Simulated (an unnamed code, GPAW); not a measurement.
## Screening of a field by 2H-TiBr2 bilayer, 3R (AB)

Aim: the dipole that a field along the normal induces in 2H-TiBr2 bilayer, 3R (AB).

Calculated with GPAW 26.7.0 and the unnamed code; unnamed-code plane waves; layer without images along its normal, relaxation of atoms and in-plane cell, with D3(BJ) dispersion, in the first sound run; inputs show where later runs differ.

This is a report of a sequence of runs, with most program output left out.

### Step 1. Set-up

The cell holds 6 atoms: 4 Br and 2 Ti. Cell: a = 3.614 Å, b = 3.614 Å, c = 28.303 Å, α = 90.0°, β = 90.0°, γ = 120.0°. Regions: layer 1: 2H-TiBr2, 3 atoms (2 Br and 1 Ti); layer 2: 2H-TiBr2, 3 atoms (2 Br and 1 Ti). Vacuum lies along c.

### Step 2. Relaxation

Forces are removed first; all later runs use this geometry.

Contents of input.yaml:

```yaml
crystal:
  lattice:
    - [3.61416, 0.0, 0.0]
    - [-1.80708, 3.1299543733, 0.0]
    - [0.0, 0.0, 28.3032940707]
  atoms:
    - { symbol: Br, position: [0.3333333333, 0.6666666667, 0.3179841886] }
    - { symbol: Ti, position: [0.0, 0.0, 0.3807268331] }
    - { symbol: Br, position: [0.3333333333, 0.6666666667, 0.4434694776] }
    - { symbol: Br, position: [0.6666666667, 0.3333333333, 0.5565305224] }
    - { symbol: Ti, position: [0.3333333333, 0.6666666667, 0.6192731669] }
    - { symbol: Br, position: [0.6666666667, 0.3333333333, 0.6820158114] }
  periodic: [true, true, false]
kpoints:
  mp_grid: { grid: [9, 9, 1] }
hamiltonian:
  xc: pbe
  dispersion: d3bj
scf:
  occupations: { method: fermi_dirac, width: 0.05 }
relax:
  f_tol: 0.01
  max_steps: 90
  cell: {}
```

On the command line:

```sh
$ dft run input.yaml --threads 4 --pin off --max-ram 8192MiB --backend cpu --events-out ev --progress --plain --runs-dir out
```

The job ended after 28 s (4 threads of AMD EPYC 9R14 (Zen 4), shared host; peak memory 0.89 GiB; 1.7 min of CPU time).

This run has no spin polarisation, although Ti can carry a moment.

Step by step:

```
step  energy less that of the first step (eV)  largest force component (eV/Å)  volume (Å³)
   1                                   0.0000                          1.0065       502.33
   2                                  -0.3935                          1.1742       457.47
   3                                  -0.6031                          0.2464       445.13
   4                                  -0.6149                          0.0735       449.69
   5                                  -0.6174                          0.0060       449.52
   6                                  -0.6175                          0.0099       449.68
  7*                                  -0.6156                          0.0101       449.68
   8                                  -0.6157                          0.0032       449.68
  9*                                  -0.6157                          0.0032       449.68
```

Relaxation steps marked * repeat the geometry before them on a plane-wave basis chosen anew for their cell, so energy and pressure can jump there.

Forces are held to the 6 operations that the run works with; a distortion that breaks them can't arise in this run.

```
cell as run  before  after  change
      a (Å)   3.614  3.420  -5.4 %
      b (Å)   3.614  3.420  -5.4 %
```

The atoms that moved most (Å, along periodic axes as changes of fractional coordinates times the final cell, across vacuum about the mean position):

```
atom     dx     dy      dz  length
 Br1  0.000  0.000   0.157   0.157
 Br6  0.000  0.000  -0.157   0.157
 Ti5  0.000  0.000  -0.075   0.075
 Ti2  0.000  0.000   0.075   0.075
 Br3  0.000  0.000  -0.012   0.012
 Br4  0.000  0.000   0.012   0.012
```

The relaxed structure:

```xyz
6
Lattice="3.4195 0.0000 0.0000 -1.7098 2.9614 0.0000 0.0000 0.0000 44.4066" Properties=species:S:1:pos:R:3
Br    0.0000    1.9743    9.1574
Ti    0.0000    0.0000   10.8512
Br    0.0000    1.9743   12.5396
Br    1.7098    0.9871   15.7636
Ti    0.0000    1.9743   17.4521
Br    1.7098    0.9871   19.1460
```

Numbers from this step:

```
free energy         : -16140.6923 eV
gap by band count   : 0.7116 eV
symmetry operations : 6
```

The relaxation lowered the energy of the cell by 0.616 eV.

### Step 3. Plane waves, PBE

With the geometry fixed, the planar mean of the potential gives the vacuum level on each side.

This step: GPAW, PAW setups; slab in vacuum (GPAW 26.7.0).

The cell differs from the one that the last finished run ended in (c 44.407 → 27.989 Å).

Contents of run.py:

```python
import json
import numpy as np
from ase import Atoms
from gpaw import GPAW, PW

slab = Atoms(
    ['Br', 'Ti', 'Br', 'Br', 'Ti', 'Br'],
    positions=[
        [0.00000, 1.97425, 9.00000],
        [0.00000, -0.00000, 10.69380],
        [0.00000, 1.97425, 12.38218],
        [1.70975, 0.98713, 15.60623],
        [0.00000, 1.97425, 17.29471],
        [1.70975, 0.98713, 18.98860]],
    cell=[[3.4195, -0.0, 0.0], [-1.70975, 2.96138, -0.0], [0.0, -0.0, 27.9886]],
    pbc=[True, True, False])

slab.calc = GPAW(mode=PW(400), xc='PBE', kpts={'size': (9, 9, 1), 'gamma': True},
                 occupations={'name': 'fermi-dirac', 'width': 0.05}, nbands='140%',
                 convergence={'density': 1e-05}, maxiter=200,
                 poissonsolver={'dipolelayer': 'xy'},
                 symmetry={'tolerance': 1e-3}, txt='slab.txt')
result = {}
energy = slab.get_potential_energy()
fermi = slab.calc.get_fermi_level()
v = slab.calc.get_electrostatic_potential().mean((0, 1)) - fermi
n = slab.calc.get_pseudo_density().mean((0, 1))
L = slab.cell[2, 2]
z = np.arange(len(v)) * L / len(v)
low, high = slab.positions[:, 2].min(), slab.positions[:, 2].max()
below, above = np.interp([low - 6.8, high + 6.8], z, v)
slopes = [np.interp(x, z, np.gradient(v, z)) for x in (low - 6.8, high + 6.8)]
eps = np.array([[slab.calc.get_eigenvalues(k, s) for k in range(len(slab.calc.get_ibz_k_points()))]
                for s in range(slab.calc.get_number_of_spins())]) - fermi
top, bottom = eps[eps < 0].max(), eps[eps > 0].min()
dipole = slab.get_dipole_moment()[2]
print(f'energy {energy:.4f} eV, Fermi level {fermi:.4f} eV, dipole {dipole:.5f} e A')
print(f'potential 6.8 A off the faces, from the Fermi level: lower {below:.4f} eV, upper {above:.4f} eV')
print(f'slope of the potential there: lower {slopes[0]:.5f}, upper {slopes[1]:.5f} eV/A')
print(f'nearest levels on the mesh: {top:.4f} and {bottom:.4f} eV')
print('magnetic moment', round(slab.get_magnetic_moment(), 3))
result.update(energy=energy, fermi=fermi, dipole=dipole, below=below, above=above, slopes=slopes, edges=[top, bottom],
              z=z.tolist(), v=v.tolist(), n=n.tolist(), positions=slab.positions.tolist(),
              forces=slab.get_forces(apply_constraint=False).tolist(), moments=slab.get_magnetic_moments().tolist())
json.dump(result, open('result.json', 'w'))
```

On the command line:

```sh
$ OMP_NUM_THREADS=1 OPENBLAS_NUM_THREADS=1 python run.py
```

This step gave:

```yaml
dipole_along_the_normal: 0.001574 e·Å
levels_nearest_the_fermi_level_on_the_mesh: -0.3225, 0.3856 eV from the Fermi level
upper_work_function: 3.483 eV
lower_work_function: 3.513 eV
upper_ionisation_energy: 3.805 eV
```

The electrostatic potential energy of an electron (without an applied field's), less the Fermi level, planar mean oscillates, so the rows of the table below give means over windows of 1 Å about each position, cut where the curve ends. Its maxima inside the range that stand out by 2 % of the span (Å: eV): 9.8: -4.60, 11.5: -4.70, 14.0: 2.83, 16.5: -4.72, 18.1: -4.63. Its minima: 9.0: -17.6, 10.7: -14.9, 12.3: -17.5, 15.7: -17.6, 17.3: -14.9, 19.0: -17.6.

The electrostatic potential energy of an electron (without an applied field's), less the Fermi level, planar mean by z; means over each step:

| z (Å) | electrostatic potential energy of an electron (without an applied field's), less the Fermi level, planar mean (eV) |
| --- | --- |
| 0 | 3.51 |
| 1 | 3.51 |
| 2 | 3.51 |
| 3 | 3.51 |
| 4 | 3.51 |
| 5 | 3.51 |
| 6 | 3.51 |
| 7 | 3.37 |
| 8 | 0.272 |
| 9 | -13.4 |
| 10 | -7.30 |
| 11 | -10.6 |
| 12 | -11.1 |
| 13 | -5.32 |
| 14 | 2.51 |
| 15 | -5.56 |
| 16 | -11.0 |
| 17 | -10.7 |
| 18 | -7.27 |
| 19 | -13.4 |
| 20 | 0.337 |
| 21 | 3.35 |
| 22 | 3.48 |
| 23 | 3.48 |
| 24 | 3.48 |
| 25 | 3.48 |
| 26 | 3.48 |
| 27 | 3.48 |

The pseudo valence density, planar mean oscillates, so the rows of the table below give means over windows of 1 Å about each position, cut where the curve ends. Its maxima inside the range that stand out by 2 % of the span (Å: e/Å³): 9.3: 0.438, 10.8: 1.20, 12.0: 0.440, 16.0: 0.440, 17.2: 1.20, 18.7: 0.438. Its minima: 10.0: 0.340, 11.6: 0.349, 14.1: 0.0377, 16.4: 0.349, 18.0: 0.340.

Table of pseudo valence density, planar mean by z; means over each step:

```
z (Å)  pseudo valence density, planar mean (e/Å³)
    5                                      1.8e-5
    6                                      3.5e-4
    7                                     0.00817
    8                                       0.153
    9                                       0.399
   10                                       0.511
   11                                       0.792
   12                                       0.397
   13                                       0.280
   14                                      0.0558
   15                                       0.283
   16                                       0.397
   17                                       0.799
   18                                       0.505
   19                                       0.397
   20                                       0.149
   21                                     0.00780
   22                                      3.4e-4
   23                                      1.8e-5
```

Force by atom:

```csv
atom,x (eV/Å),y (eV/Å),z (eV/Å),size
Br1,0.000,0.000,-0.156,0.156
Ti2,0.000,0.000,-0.051,0.051
Br3,0.000,0.000,0.043,0.043
Br4,0.000,0.000,-0.043,0.043
Ti5,0.000,0.000,0.051,0.051
Br6,0.000,0.000,0.156,0.156
```

The layer is gapped, so the Fermi level lies somewhere inside the gap, set by smearing and numerics, and these work functions are no property of the material; the band edges below the vacuum level are. The potential is flat to 1.9e-5 eV/Å where it is read, so the vacuum is wide enough. The geometry is the other program's minimum (found with a dispersion term); here the largest force on a free atom is 0.16 eV/Å.

### Step 4. Field on

A uniform field along the normal polarises the slab; the atoms stay fixed, so this is the electronic response alone.

run.py, as its differences from that of step 3:

```diff
@@ -4,2 +4,3 @@
 from gpaw import GPAW, PW
+from gpaw.external import ConstantElectricField
 
@@ -21,2 +22,3 @@
                  poissonsolver={'dipolelayer': 'xy'},
+                 external=ConstantElectricField(-0.2, [0, 0, 1]),
                  symmetry={'tolerance': 1e-3}, txt='slab.txt')
```

This step gave:

```yaml
dipole_along_the_normal: -0.1168 e·Å
levels_nearest_the_fermi_level_on_the_mesh: -0.2132, 0.2955 eV from the Fermi level
potential_below_the_slab_the_applied_field_s_own_ramp_left_out: 2.443 eV from the Fermi level
potential_above_the_slab_the_applied_field_s_own_ramp_left_out: 4.531 eV from the Fermi level
```

The electrostatic potential energy of an electron (without an applied field's), less the Fermi level, planar mean oscillates, so the rows of the table below give means over windows of 1 Å about each position, cut where the curve ends. Its maxima inside the range that stand out by 2 % of the span (Å: eV): 9.8: -5.30, 11.5: -5.10, 14.0: 2.82, 16.5: -4.35, 18.1: -3.96, 26.2: 4.53. Its minima: 9.0: -18.4, 10.7: -15.5, 12.3: -17.8, 15.7: -17.3, 17.3: -14.4, 19.0: -16.8.

Electrostatic potential energy of an electron (without an applied field's), less the Fermi level, planar mean against z; means over each step:

```
z (Å)  electrostatic potential energy of an electron (without an applied field's), less the Fermi level, planar mean (eV)
    0                                                                                                                2.83
    1                                                                                                                2.44
    2                                                                                                                2.44
    3                                                                                                                2.44
    4                                                                                                                2.44
    5                                                                                                                2.44
    6                                                                                                                2.44
    7                                                                                                                2.31
    8                                                                                                              -0.733
    9                                                                                                               -14.3
   10                                                                                                               -7.97
   11                                                                                                               -11.1
   12                                                                                                               -11.5
   13                                                                                                               -5.46
   14                                                                                                                2.50
   15                                                                                                               -5.45
   16                                                                                                               -10.8
   17                                                                                                               -10.2
   18                                                                                                               -6.63
   19                                                                                                               -12.6
   20                                                                                                                1.32
   21                                                                                                                4.38
   22                                                                                                                4.52
   23                                                                                                                4.53
   24                                                                                                                4.53
   25                                                                                                                4.53
   26                                                                                                                4.53
   27                                                                                                                4.53
```

Force by atom:

```
atom  x (eV/Å)  y (eV/Å)  z (eV/Å)   size
 Br1     0.000     0.000    -0.140  0.140
 Ti2     0.000     0.000    -0.082  0.082
 Br3     0.000     0.000     0.057  0.057
 Br4     0.000     0.000    -0.030  0.030
 Ti5     0.000     0.000     0.021  0.021
 Br6     0.000     0.000     0.174  0.174
```

The dipole is now -0.117 e Å, against 0.0016 in the run without a field.

### Step 5. Field on

run.py, as its differences from that of step 4:

```diff
@@ -22,3 +22,3 @@
                  poissonsolver={'dipolelayer': 'xy'},
-                 external=ConstantElectricField(-0.2, [0, 0, 1]),
+                 external=ConstantElectricField(-0.1, [0, 0, 1]),
                  symmetry={'tolerance': 1e-3}, txt='slab.txt')
```

Numbers from this step:

- dipole along the normal: -0.05734 e·Å
- levels nearest the Fermi level on the mesh: -0.2672, 0.3481 eV from the Fermi level
- potential below the slab, the applied field's own ramp left out: 2.978 eV from the Fermi level
- potential above the slab, the applied field's own ramp left out: 4.003 eV from the Fermi level

The electrostatic potential energy of an electron (without an applied field's), less the Fermi level, planar mean oscillates, so the rows of the table below give means over windows of 1 Å about each position, cut where the curve ends. Its maxima inside the range that stand out by 2 % of the span (Å: eV): 9.8: -4.95, 11.5: -4.90, 14.0: 2.82, 16.5: -4.54, 18.1: -4.30. Its minima: 9.0: -18.0, 10.7: -15.2, 12.3: -17.7, 15.7: -17.5, 17.3: -14.7, 19.0: -17.2.

The electrostatic potential energy of an electron (without an applied field's), less the Fermi level, planar mean by z; means over each step:

```csv
z (Å),"electrostatic potential energy of an electron (without an applied field's), less the Fermi level, planar mean (eV)"
0,3.17
1,2.98
2,2.98
3,2.98
4,2.98
5,2.98
6,2.97
7,2.84
8,-0.230
9,-13.8
10,-7.63
11,-10.8
12,-11.3
13,-5.39
14,2.50
15,-5.51
16,-10.9
17,-10.5
18,-6.95
19,-13.0
20,0.824
21,3.86
22,4.00
23,4.00
24,4.00
25,4.00
26,4.00
27,4.00
```

Force by atom:

| atom | x (eV/Å) | y (eV/Å) | z (eV/Å) | size |
| --- | --- | --- | --- | --- |
| Br1 | 0.000 | 0.000 | -0.147 | 0.147 |
| Ti2 | 0.000 | 0.000 | -0.067 | 0.067 |
| Br3 | 0.000 | 0.000 | 0.050 | 0.050 |
| Br4 | 0.000 | 0.000 | -0.036 | 0.036 |
| Ti5 | 0.000 | 0.000 | 0.036 | 0.036 |
| Br6 | 0.000 | 0.000 | 0.165 | 0.165 |

The dipole is now -0.0573 e Å, against 0.0016 in the run without a field.

### Step 6. Field on

run.py, as its differences from that of step 5:

```diff
@@ -22,3 +22,3 @@
                  poissonsolver={'dipolelayer': 'xy'},
-                 external=ConstantElectricField(-0.1, [0, 0, 1]),
+                 external=ConstantElectricField(-0.05, [0, 0, 1]),
                  symmetry={'tolerance': 1e-3}, txt='slab.txt')
```

The electrostatic potential energy of an electron (without an applied field's), less the Fermi level, planar mean oscillates, so the rows of the table below give means over windows of 1 Å about each position, cut where the curve ends. Its maxima inside the range that stand out by 2 % of the span (Å: eV): 9.8: -4.77, 11.5: -4.80, 14.0: 2.83, 16.5: -4.63, 18.1: -4.46. Its minima: 9.0: -17.8, 10.7: -15.0, 12.3: -17.6, 15.7: -17.5, 17.3: -14.8, 19.0: -17.4.

Electrostatic potential energy of an electron (without an applied field's), less the Fermi level, planar mean against z; means over each step:

z (Å), electrostatic potential energy of an electron (without an applied field's), less the Fermi level, planar mean (eV) and a bar from the least value:
```
        0        3.3 #############################
        1        3.2 #############################
        2        3.2 #############################
        3        3.2 #############################
        4        3.2 #############################
        5        3.2 #############################
        6        3.2 #############################
        7        3.1 #############################
        8        0.0 ########################
        9      -13.6 
       10       -7.5 ###########
       11      -10.7 #####
       12      -11.2 ####
       13       -5.4 ##############
       14        2.5 ############################
       15       -5.5 ##############
       16      -11.0 #####
       17      -10.6 #####
       18       -7.1 ###########
       19      -13.2 #
       20        0.6 #########################
       21        3.6 ##############################
       22        3.7 ##############################
       23        3.7 ##############################
       24        3.7 ##############################
       25        3.7 ##############################
       26        3.7 ##############################
       27        3.7 ##############################
```

### Step 7. Field on

run.py, as its differences from that of step 6:

```diff
@@ -22,3 +22,3 @@
                  poissonsolver={'dipolelayer': 'xy'},
-                 external=ConstantElectricField(-0.05, [0, 0, 1]),
+                 external=ConstantElectricField(0.05, [0, 0, 1]),
                  symmetry={'tolerance': 1e-3}, txt='slab.txt')
```

[end of part 1 of 2]

[Logs are printed without paths, hosts, clocks, repeated set-up lines and the standing remarks that a program may print on its own settings, such as how far it seeks lower states.]

[Hosts, paths, dates, database ids (printed as entryN), source tags and the programs' standing remarks are cut or masked in the printed files.]
